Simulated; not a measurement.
# Te on Pt(111): change of the work function

Wanted: Δφ(θ) for Te/Pt(111), starting from the fcc site.

Calculated with an electronic-structure code; plane-wave DFT, RPBE, built-in PAW, in the first sound run; inputs show where later runs differ.

### Step 1. The structure

The cell holds 4 atoms: 4 Pt. Its edges and angles: a = 2.772 Å, b = 2.772 Å, c = 24.790 Å, α = 90.0°, β = 90.0°, γ = 60.0°. Vacuum lies along c.

Coordinates:

```cif
data_structure
_symmetry_space_group_name_H-M 'P 1'
_symmetry_Int_Tables_number 1
_cell_length_a 2.7719
_cell_length_b 2.7719
_cell_length_c 24.7896
_cell_angle_alpha 90.000
_cell_angle_beta 90.000
_cell_angle_gamma 60.000
_cell_volume 164.95
loop_
_atom_site_label
_atom_site_type_symbol
_atom_site_fract_x
_atom_site_fract_y
_atom_site_fract_z
_atom_site_occupancy
Pt1 Pt 0.00000 0.00000 0.36305 1
Pt2 Pt 0.33333 0.33333 0.45435 1
Pt3 Pt 0.66667 0.66667 0.54565 1
Pt4 Pt 0.00000 0.00000 0.63695 1
```

### Step 2. The clean slab

The bare slab comes first, as the zero from which every change is counted. The two lowest layers are held at bulk places and the upper ones relax. The dipole correction removes the false field that a one-sided slab makes across the periodic vacuum, so each face gets a flat vacuum level of its own.

The input, input.yaml:

```yaml
crystal:
  lattice:
    - [2.7718585823, 0.0, 0.0]
    - [1.3859292911, 2.4004999479, 0.0]
    - [0.0, 0.0, 24.7896391657]
  atoms:
    - { symbol: Pt, position: [0.0, 0.0, 0.3630549013] }
    - { symbol: Pt, position: [0.3333333333, 0.3333333333, 0.4543516338] }
    - { symbol: Pt, position: [0.6666666667, 0.6666666667, 0.5456483662] }
    - { symbol: Pt, position: [0.0, 0.0, 0.6369450987] }
kpoints:
  mp_grid: { grid: [12, 12, 1] }
hamiltonian:
  xc: rpbe
scf:
  occupations: { method: fermi_dirac, width: 0.1 }
  convergence: { dr2_threshold: 1.0e-08 }
efield:
  axis: 3
  dipole_correction: true
  ramp_position: 0.97
  ramp_width: 0.06
relax:
  f_tol: 0.02
  max_steps: 60
  constraints: [{ sites: [0, 1] }]
output:
  write_potential: true
  write_density: true
  volumetric_format: npy
```

On the command line:

```bash
$ dft run input.yaml --threads 4 --pin off --max-ram 12288MiB --backend cpu --events-out ev --progress --plain --runs-dir out
```

Numbers of over 12 decimals in the logs are rounded to 6 here.

Output:

```text
Engine: dft, aarch64-unknown-linux-gnu
Pseudopotentials: kind: paw
Pseudopotential: Pt, paw, valence charge 18, recommended cutoff 420 eV (normal), Pt.paw
Functional definition: RPBE
  parameter kappa = 0.804
  parameter beta = 0.066725
  exchange = rpbe_x(kappa = kappa, mu = beta*pi^2/3)
  correlation = pbe_c(beta = beta)
Crystal: 4 atoms, lattice volume = 164.946 Å³
Basis set: ecut = 420 eV, 3263 PW (Γ), exchange–correlation on 40×40×360 points (8 copies of the dense FFT grid, shifted against one another)
Bands: 44, of which v1, the nominal top of the filled ones, is band 36 counted from 1 (35 counted from 0)
Symmetry: 6 space group operations
k-points: 19 of 144 (time reversal used)
Non-local potential: Pt, projectors of the file, l = 0: 3, l = 1: 2, l = 2: 2, l = 3: 1
PAW form: soft (Blöchl's): semilocal exchange-correlation on the pseudo side does not see the compensation charge
PAW frozen core: Pt, regenerated for the run's functional, and the local potential with it (the file was generated under x = pbe(κ = 0.804, μ = 0.219515), c = pbe(β = 0.066725))
PAW one-centre angular grid: Pt, 590 points (default); XC on 64 Gauss nodes
Initial density: superposition of atomic densities (neutral atoms: chi_scale 0, normalization atom), corrected by the library's trained network
Initial wavefunctions: pseudopotential atomic-orbital guess
Functional: x = rpbe, c = pbe(β = 0.066725)
SCF iter   1: F=—  HF=-50146.221326 eV  |F-HF|=—  |Δ(HF+E_count)|=         —  Δρ=6.09e-3  dr2=2.81e-1  ethr=1.77e-3  p=-0.000 e·Å  D=-7.16e-15 V/Å  ΔV_dip=0.00 eV  dr2_dipole=3.29e-7  V_vac-E_F(+/−)=5.18/5.18 eV  ⟨swp⟩=8.7  Hψ=3836  notcnv=0  defer=5
efield: sawtooth ramp at fractional position 0.9700 (set: `efield.ramp_position`, or a place that a band, a saddle search or an elastic batch's reference lends), width 0.0600; the density the first Hamiltonian is built on has a dipole p = -0.000 e·Å; the dipole correction subtracts the counter field D = -7.16e-15 V/Å, which shifts the + side's vacuum level by +0.00 eV against the − side's; the planar-averaged density in the ramp window peaks in size at 7.4e-6 e/Å³
preconditioner: auto → LDOS  [metal: Δε(μ)=0.026 eV  Ē_g=7.793 eV  σ=0.100 eV  W_gap=0.07  n_scr=18 (ndim 8)  ℏωp=18.3 eV  f_vac=0.582  D(μ)=6.48/eV (n_scr^D=50)  β→1.0]
SCF iter   2: F=—  HF=-50146.223323 eV  |F-HF|=—  |Δ(HF+E_count)|=   2.00e-3  Δρ=3.66e-3  dr2=3.81e-2  ethr=3.90e-4  p=-0.000 e·Å  D=-2.75e-6 V/Å  ΔV_dip=0.00 eV  dr2_dipole=9.40e-8  V_vac-E_F(+/−)=5.52/5.52 eV  ⟨swp⟩=2.9  Hψ=1287  notcnv=0  defer=18
SCF iter   3: F=—  HF=-50146.218579 eV  |F-HF|=—  |Δ(HF+E_count)|=   4.74e-3  Δρ=1.46e-3  dr2=2.77e-2  ethr=5.30e-5  p=0.000 e·Å  D=6.09e-6 V/Å  ΔV_dip=-0.00 eV  dr2_dipole=2.27e-8  V_vac-E_F(+/−)=5.45/5.45 eV  ⟨swp⟩=2.3  Hψ=1470  notcnv=0  defer=18
SCF iter   4: F=—  HF=-50146.216765 eV  |F-HF|=—  |Δ(HF+E_count)|=   1.81e-3  Δρ=6.98e-4  dr2=2.02e-3  ethr=3.85e-5  p=-0.000 e·Å  D=-6.53e-8 V/Å  ΔV_dip=0.00 eV  dr2_dipole=2.86e-10  V_vac-E_F(+/−)=5.53/5.53 eV  ⟨swp⟩=2.2  Hψ=1189  notcnv=0  defer=18
SCF iter   5: F=—  HF=-50146.216578 eV  |F-HF|=—  |Δ(HF+E_count)|=   1.87e-4  Δρ=3.43e-4  dr2=1.33e-4  ethr=2.80e-6  p=-0.000 e·Å  D=-2.96e-7 V/Å  ΔV_dip=0.00 eV  dr2_dipole=5.91e-10  V_vac-E_F(+/−)=5.52/5.52 eV  ⟨swp⟩=2.1  Hψ=1171  notcnv=0  defer=18
SCF iter   6: F=—  HF=-50146.216621 eV  |F-HF|=—  |Δ(HF+E_count)|=   4.34e-5  Δρ=5.29e-5  dr2=1.56e-5  ethr=1.85e-7  p=-0.000 e·Å  D=-3.39e-7 V/Å  ΔV_dip=0.00 eV  dr2_dipole=9.02e-11  V_vac-E_F(+/−)=5.50/5.50 eV  ⟨swp⟩=2.5  Hψ=1288  notcnv=0  defer=18
SCF iter   7: F=—  HF=-50146.216631 eV  |F-HF|=—  |Δ(HF+E_count)|=   9.48e-6  Δρ=1.65e-5  dr2=2.19e-7  ethr=2.17e-8  p=-0.000 e·Å  D=-7.12e-8 V/Å  ΔV_dip=0.00 eV  dr2_dipole=5.29e-11  V_vac-E_F(+/−)=5.50/5.50 eV  ⟨swp⟩=2.2  Hψ=1212  notcnv=0  defer=18
SCF iter   8: F=—  HF=-50146.216624 eV  |F-HF|=—  |Δ(HF+E_count)|=   7.36e-6  Δρ=4.49e-6  dr2=1.46e-8  ethr=3.04e-10  p=0.000 e·Å  D=7.52e-9 V/Å  ΔV_dip=-0.00 eV  dr2_dipole=1.03e-11  V_vac-E_F(+/−)=5.50/5.50 eV  ⟨swp⟩=3.4  Hψ=1865  notcnv=0  defer=18
SCF iter   9: F=-50146.216624 eV  HF=-50146.216624 eV  |F-HF|=3.53e-9  |Δ(HF+E_count)|=   5.31e-8  Δρ=5.80e-7  dr2=5.34e-10  ethr=1.39e-11  p=-0.000 e·Å  D=-1.16e-8 V/Å  ΔV_dip=0.00 eV  dr2_dipole=6.41e-13  V_vac-E_F(+/−)=5.50/5.50 eV  ⟨swp⟩=10.5  Hψ=6002  notcnv=0
SCF 1 converged in 9 iterations: F = -50146.216624 eV  dr2 = 5.34e-10
  greatest PAW one-centre occupation: 1.000 electrons in one spin orbital (limit 2), on the Pt atom at site 1 (counted from 0), in its partial waves of l = 0
relax step   1: F+E_penalty+E_count = -50146.21662366 eV  Δ(F+E_penalty+E_count) = +0.000e0 eV  max|allowed force component| = 6.710e-1 eV/Å  Δτ_max = 0.0000 Å  (9 SCF iters, accepted)
Initial density: handed on by an earlier stage of this run
Initial wavefunctions: those handed on with the density
iter 1 solved again at ethr=7.14e-4 eV; its pass at ethr=3.10e-3 eV (dr2=5.14e-1 eV) is discarded
SCF iter   1: F=—  HF=-50146.290004 eV  |F-HF|=—  |Δ(HF+E_count)|=         —  Δρ=1.17e-2  dr2=5.34e-1  ethr=7.14e-4  p=0.000 e·Å  D=2.77e-7 V/Å  ΔV_dip=-0.00 eV  dr2_dipole=1.69e-1  V_vac-E_F(+/−)=5.55/5.55 eV  ⟨swp⟩=1.3  Hψ=3314  notcnv=0  defer=9
efield: sawtooth ramp at fractional position 0.9700 (set: `efield.ramp_position`, or a place that a band, a saddle search or an elastic batch's reference lends), width 0.0600; the density the first Hamiltonian is built on has a dipole p = 0.000 e·Å; the dipole correction subtracts the counter field D = 2.77e-7 V/Å, which shifts the + side's vacuum level by -0.00 eV against the − side's; the planar-averaged density in the ramp window peaks in size at 3.0e-6 e/Å³
preconditioner: auto → LDOS  [metal: Δε(μ)=0.020 eV  Ē_g=7.692 eV  σ=0.100 eV  W_gap=0.05  n_scr=18 (ndim 8)  ℏωp=18.3 eV  f_vac=0.575  D(μ)=6.62/eV (n_scr^D=50)  β→1.0]
SCF iter   2: F=—  HF=-50146.284592 eV  |F-HF|=—  |Δ(HF+E_count)|=   5.41e-3  Δρ=5.51e-3  dr2=1.36e-1  ethr=7.14e-4  p=0.004 e·Å  D=4.37e-3 V/Å  ΔV_dip=-0.11 eV  dr2_dipole=2.42e-2  V_vac-E_F(+/−)=5.40/5.51 eV  ⟨swp⟩=2.2  Hψ=1408  notcnv=0  defer=9
SCF iter   3: F=—  HF=-50146.269689 eV  |F-HF|=—  |Δ(HF+E_count)|=   1.49e-2  Δρ=3.22e-3  dr2=5.21e-2  ethr=1.88e-4  p=-0.008 e·Å  D=-8.33e-3 V/Å  ΔV_dip=0.21 eV  dr2_dipole=1.55e-4  V_vac-E_F(+/−)=5.72/5.52 eV  ⟨swp⟩=2.6  Hψ=1456  notcnv=0  defer=9
[...]
SCF iter   5: F=—  HF=-50146.264875 eV  |F-HF|=—  |Δ(HF+E_count)|=   7.99e-6  Δρ=8.10e-5  dr2=6.97e-5  ethr=2.56e-7  p=-0.002 e·Å  D=-1.73e-3 V/Å  ΔV_dip=0.04 eV  dr2_dipole=2.03e-7  V_vac-E_F(+/−)=5.56/5.52 eV  ⟨swp⟩=2.0  Hψ=1191  notcnv=0  defer=17
SCF iter   6: F=—  HF=-50146.264890 eV  |F-HF|=—  |Δ(HF+E_count)|=   1.51e-5  Δρ=4.14e-5  dr2=1.49e-5  ethr=9.69e-8  p=-0.002 e·Å  D=-1.73e-3 V/Å  ΔV_dip=0.04 eV  dr2_dipole=1.28e-7  V_vac-E_F(+/−)=5.56/5.52 eV  ⟨swp⟩=1.1  Hψ=820  notcnv=0  defer=17
SCF iter   7: F=—  HF=-50146.264889 eV  |F-HF|=—  |Δ(HF+E_count)|=   9.54e-7  Δρ=1.58e-5  dr2=1.38e-6  ethr=2.08e-8  p=-0.002 e·Å  D=-1.75e-3 V/Å  ΔV_dip=0.04 eV  dr2_dipole=5.40e-8  V_vac-E_F(+/−)=5.56/5.52 eV  ⟨swp⟩=1.2  Hψ=859  notcnv=0  defer=17
SCF iter   8: F=—  HF=-50146.264890 eV  |F-HF|=—  |Δ(HF+E_count)|=   9.78e-7  Δρ=4.55e-6  dr2=8.68e-8  ethr=1.91e-9  p=-0.002 e·Å  D=-1.74e-3 V/Å  ΔV_dip=0.04 eV  dr2_dipole=1.73e-9  V_vac-E_F(+/−)=5.56/5.52 eV  ⟨swp⟩=1.8  Hψ=1003  notcnv=0  defer=17
SCF iter   9: F=-50146.264890 eV  HF=-50146.264890 eV  |F-HF|=5.26e-9  |Δ(HF+E_count)|=   6.57e-8  Δρ=1.79e-6  dr2=7.92e-9  ethr=1.39e-11  p=-0.002 e·Å  D=-1.74e-3 V/Å  ΔV_dip=0.04 eV  dr2_dipole=1.03e-10  V_vac-E_F(+/−)=5.56/5.52 eV  ⟨swp⟩=8.6  Hψ=6366  notcnv=0
SCF 3 converged in 9 iterations: F = -50146.264890 eV  dr2 = 7.92e-9
relax step   3: F+E_penalty+E_count = -50146.26489025 eV  Δ(F+E_penalty+E_count) = -5.398e-3 eV  max|allowed force component| = 3.077e-2 eV/Å  Δτ_max = 0.0282 Å  (9 SCF iters, accepted)
SCF iter   1: F=—  HF=-50146.265037 eV  |F-HF|=—  |Δ(HF+E_count)|=         —  Δρ=5.49e-4  dr2=1.48e-3  ethr=6.00e-5  p=-0.002 e·Å  D=-1.74e-3 V/Å  ΔV_dip=0.04 eV  dr2_dipole=4.79e-4  V_vac-E_F(+/−)=5.56/5.52 eV  ⟨swp⟩=2.0  Hψ=1337  notcnv=0  defer=20
efield: sawtooth ramp at fractional position 0.9700 (set: `efield.ramp_position`, or a place that a band, a saddle search or an elastic batch's reference lends), width 0.0600; the density the first Hamiltonian is built on has a dipole p = -0.002 e·Å; the dipole correction subtracts the counter field D = -1.74e-3 V/Å, which shifts the + side's vacuum level by +0.04 eV against the − side's; the planar-averaged density in the ramp window peaks in size at 2.6e-6 e/Å³
preconditioner: auto → LDOS  [metal: Δε(μ)=0.017 eV  Ē_g=7.702 eV  σ=0.100 eV  W_gap=0.04  n_scr=18 (ndim 8)  ℏωp=18.3 eV  f_vac=0.576  D(μ)=6.73/eV (n_scr^D=50)  β→1.0]
SCF iter   2: F=—  HF=-50146.265034 eV  |F-HF|=—  |Δ(HF+E_count)|=   3.57e-6  Δρ=2.42e-4  dr2=3.74e-4  ethr=2.05e-6  p=-0.001 e·Å  D=-1.45e-3 V/Å  ΔV_dip=0.04 eV  dr2_dipole=1.01e-4  V_vac-E_F(+/−)=5.55/5.52 eV  ⟨swp⟩=2.0  Hψ=1286  notcnv=0  defer=20
SCF iter   3: F=—  HF=-50146.265011 eV  |F-HF|=—  |Δ(HF+E_count)|=   2.26e-5  Δρ=1.68e-4  dr2=1.35e-4  ethr=5.20e-7  p=-0.002 e·Å  D=-2.18e-3 V/Å  ΔV_dip=0.05 eV  dr2_dipole=3.16e-6  V_vac-E_F(+/−)=5.57/5.52 eV  ⟨swp⟩=2.3  Hψ=1339  notcnv=0  defer=20
SCF iter   4: F=—  HF=-50146.264988 eV  |F-HF|=—  |Δ(HF+E_count)|=   2.29e-5  Δρ=2.98e-5  dr2=5.32e-6  ethr=1.87e-7  p=-0.002 e·Å  D=-1.83e-3 V/Å  ΔV_dip=0.05 eV  dr2_dipole=4.09e-7  V_vac-E_F(+/−)=5.56/5.52 eV  ⟨swp⟩=2.5  Hψ=1266  notcnv=0  defer=20
SCF iter   5: F=—  HF=-50146.264983 eV  |F-HF|=—  |Δ(HF+E_count)|=   5.35e-6  Δρ=1.36e-5  dr2=1.02e-6  ethr=7.40e-9  p=-0.002 e·Å  D=-1.85e-3 V/Å  ΔV_dip=0.05 eV  dr2_dipole=5.18e-8  V_vac-E_F(+/−)=5.56/5.52 eV  ⟨swp⟩=2.9  Hψ=1416  notcnv=0  defer=20
SCF iter   6: F=—  HF=-50146.264983 eV  |F-HF|=—  |Δ(HF+E_count)|=   1.28e-7  Δρ=7.01e-6  dr2=3.03e-7  ethr=1.42e-9  p=-0.002 e·Å  D=-1.85e-3 V/Å  ΔV_dip=0.05 eV  dr2_dipole=2.60e-9  V_vac-E_F(+/−)=5.56/5.52 eV  ⟨swp⟩=1.2  Hψ=859  notcnv=0  defer=20
SCF iter   7: F=—  HF=-50146.264983 eV  |F-HF|=—  |Δ(HF+E_count)|=   4.99e-8  Δρ=2.78e-6  dr2=6.77e-8  ethr=4.20e-10  p=-0.002 e·Å  D=-1.85e-3 V/Å  ΔV_dip=0.05 eV  dr2_dipole=3.39e-10  V_vac-E_F(+/−)=5.56/5.52 eV  ⟨swp⟩=1.2  Hψ=822  notcnv=0  defer=20
SCF iter   8: F=-50146.264983 eV  HF=-50146.264983 eV  |F-HF|=4.94e-9  |Δ(HF+E_count)|=   1.26e-8  Δρ=1.11e-6  dr2=5.18e-9  ethr=1.39e-11  p=-0.002 e·Å  D=-1.85e-3 V/Å  ΔV_dip=0.05 eV  dr2_dipole=3.36e-11  V_vac-E_F(+/−)=5.56/5.52 eV  ⟨swp⟩=8.7  Hψ=5856  notcnv=0
SCF 4 converged in 8 iterations: F = -50146.264983 eV  dr2 = 5.18e-9
relax step   4: F+E_penalty+E_count = -50146.26498296 eV  Δ(F+E_penalty+E_count) = -9.272e-5 eV  max|allowed force component| = 1.502e-3 eV/Å  Δτ_max = 0.0082 Å  (8 SCF iters, accepted)
NSCF: frozen V_eff on 19 k-points
the band table was solved once a step of the walk had ended and its energy, with any forces and stress, was formed, with the checks that follow a solve (4504 applications of the Hamiltonian). They found nothing against the state; the energy, forces and stress were not computed again (output.eigenvalues in the input reference)
WARN: The input density's exchange-correlation potential varies sharply where the density is thin. Do not read a vacuum level from v_tot or v_xc, or from such a field of the output density. On a cell that repeats whose density bears no net charge and no dipole along the vacuum's axis use v_es (v_loc + v_h of the components); under efield.dipole_correction with no amplitude use v_es + v_field, which holds any external [...]
SCF converged after 8 iterations
Free energy (F): -50146.264983 eV
Harris-Foulkes:  -50146.264983 eV  (|F-HF|=4.94e-9)
Internal energy: -50146.046187 eV  (E = F + TS)
E sigma→0 (E₀):  -50146.155585 eV
Entropy (-TS):   -0.218796 eV (-54.699 meV/atom)
Fermi energy:    5.017140 eV
Dipole field:    D = -0.001841 V/Å  (p = -0.001679 e·Å, saw-weighted, corrected)
Work function:   Φ+ = 5.5624 eV   Φ− = 5.5168 eV
Levels:          The Fermi level and band energies are counted from a zero that moves with the ramp; work functions are not
--- Per-component energies (eV) ---
  E_band       = -1807.185843
  E_kinetic    = 2546.626036
  E_local      = -122792.884379  (includes V_loc(G=0)·N_el)
  E_nonlocal   = 797.591604
  E_hartree    = 59999.769350
  E_xc         = -1045.587401
  E_vxc        = -1207.280513  (∫ρ·V_xc dr)
  E_paw        = -37870.510990  (= ΣΔE_a)
  E_vpaw       = -1150.797601  (= ΣTr[D̂ρ^β])
  E_aug_tail   = 0.000847  (compensation charges beyond the density's cutoff)
  E_efield     = 0.000002  (sawtooth field / dipole correction)
  E_vefield    = 0.008336  (∫n·V_field dr)
  E_ewald      = 48219.098031
  E_core_change = -0.149285  (= ΣΔE_core)
  E_smearing   = -0.218796  (= −TS)
  E_closure    = 0.000000  (closes the sum)
  Σ components = -50146.264983   (vs F -50146.264983, Δ=0.00e0)
--- Forces (eV/Å), atoms counted from 1 ---
  atom   1  Pt    -0.00000000    -0.00000000    -0.66166041
  atom   2  Pt     0.00000000    -0.00000000     0.66456586
  atom   3  Pt    -0.00000000    -0.00000000    -0.00150195
  atom   4  Pt    -0.00000000     0.00000000    -0.00139059
  max |Σ_I F_I| component: 1.29e-5 eV/Å
--- Band table (eV; the first three rows and the last of 19) ---
  k-point 0: bands = [... 32 lower, 3.5290, 3.8879, 3.8879, 4.5965, 4.5965, 4.6178, 4.9824, 4.9824, ... 4 higher]
  k-point 1: bands = [... 32 lower, 3.4170, 3.7205, 3.8872, 3.9971, 4.3682, 4.5895, 4.9915, 5.5428, ... 4 higher]
  k-point 2: bands = [... 32 lower, 3.1925, 3.3072, 3.6458, 3.8511, 4.5633, 4.7248, 5.0105, 6.4717, ... 4 higher]
  k-point 18: bands = [... 32 lower, 4.3835, 4.7026, 4.7180, 4.7381, 10.0339, 10.0479, 10.0614, 10.7834, ... 4 higher]
--- Relaxed structure (4 steps of the walk, 4 accepted, 0 SCFs on fresh bases) ---
  F+E_penalty+E_count = -50146.26498296 eV   max|allowed force component| = 1.502e-3 eV/Å
  atoms:
    - { symbol: Pt, position: [0.0, 0.0, 0.363055] }
    - { symbol: Pt, position: [0.333333, 0.333333, 0.454352] }
    - { symbol: Pt, position: [0.666667, 0.666667, 0.548652] }
    - { symbol: Pt, position: [2.7281480099497183e-18, -1.364074004974859e-18, 0.644084] }
```

Wall time 19 s (4 threads of Arm Neoverse V1, shared host); peak memory 0.49 GiB; 72 s of CPU time.

Step by step:

```csv
step,energy less that of the first step (eV),largest force component (eV/Å)
1,0.0000,0.6710
2,-0.0429,0.3254
3,-0.0483,0.0308
4,-0.0484,0.0015
```

Forces are held to the 6 operations that the run works with; a distortion that breaks them can't arise in this run.

The atoms that moved most (Å):

```csv
atom,dx,dy,dz,length
Pt4,0.000,0.000,0.177,0.177
Pt3,0.000,0.000,0.074,0.074
```

The relaxed structure:

```xyz
4
Lattice="2.7719 0.0000 0.0000 1.3859 2.4005 0.0000 0.0000 0.0000 24.7896" Properties=species:S:1:pos:R:3
Pt    0.0000    0.0000    9.0000
Pt    1.3859    0.8002   11.2632
Pt    2.7719    1.6003   13.6009
Pt    0.0000    0.0000   15.9666
```

Numbers from this step:

- energy at zero smearing: -50146.1556 eV
- work function, upper face: 5.562 eV
- work function, lower face: 5.517 eV
- dipole along the normal: -0.001679 e·Å
- step between the vacuum levels: 0.04565 eV

Running mean over 2.263 Å of the planar mean; the ramp of the sawtooth is left out. Electron's electrostatic potential energy less the Fermi level against z:

```csv
z (Å),electron's electrostatic potential energy less the Fermi level (eV)
3.5,5.52
4.0,5.52
4.5,5.52
5.0,5.51
5.5,5.50
6.0,5.45
6.5,5.26
7.0,4.45
7.5,1.07
8.0,-5.07
8.5,-10.0
9.0,-11.7
9.5,-12.0
10.0,-12.1
10.5,-12.2
11.0,-12.2
11.5,-12.1
12.0,-11.6
12.5,-11.3
13.0,-11.7
13.5,-12.1
14.0,-11.7
14.5,-10.9
15.0,-10.8
15.5,-11.4
16.0,-11.4
16.5,-9.72
17.0,-4.55
17.5,1.51
18.0,4.61
18.5,5.34
19.0,5.51
19.5,5.55
20.0,5.56
20.5,5.56
21.0,5.56
21.5,5.56
```

The relaxation took 4 steps and lowered the energy by 0.048 eV; the largest force on the free atoms ends at 0.0015 eV/Å.

The work function of the upper face is 5.56 eV.

(Part 1 of 5 ends here.)

[Logs are printed without paths, hosts, clocks, repeated set-up lines and the standing remarks that a program may print on its own settings, such as how far it seeks lower states.]

[Hosts, paths, dates, database ids (printed as entryN), source tags and the programs' standing remarks are cut or masked in the printed files.]

[Maps of the electrostatic potential energy from the program leave out the sawtooth potential of an applied field or a dipole correction, so their vacuum need not be flat; planar profiles and work functions include it.]
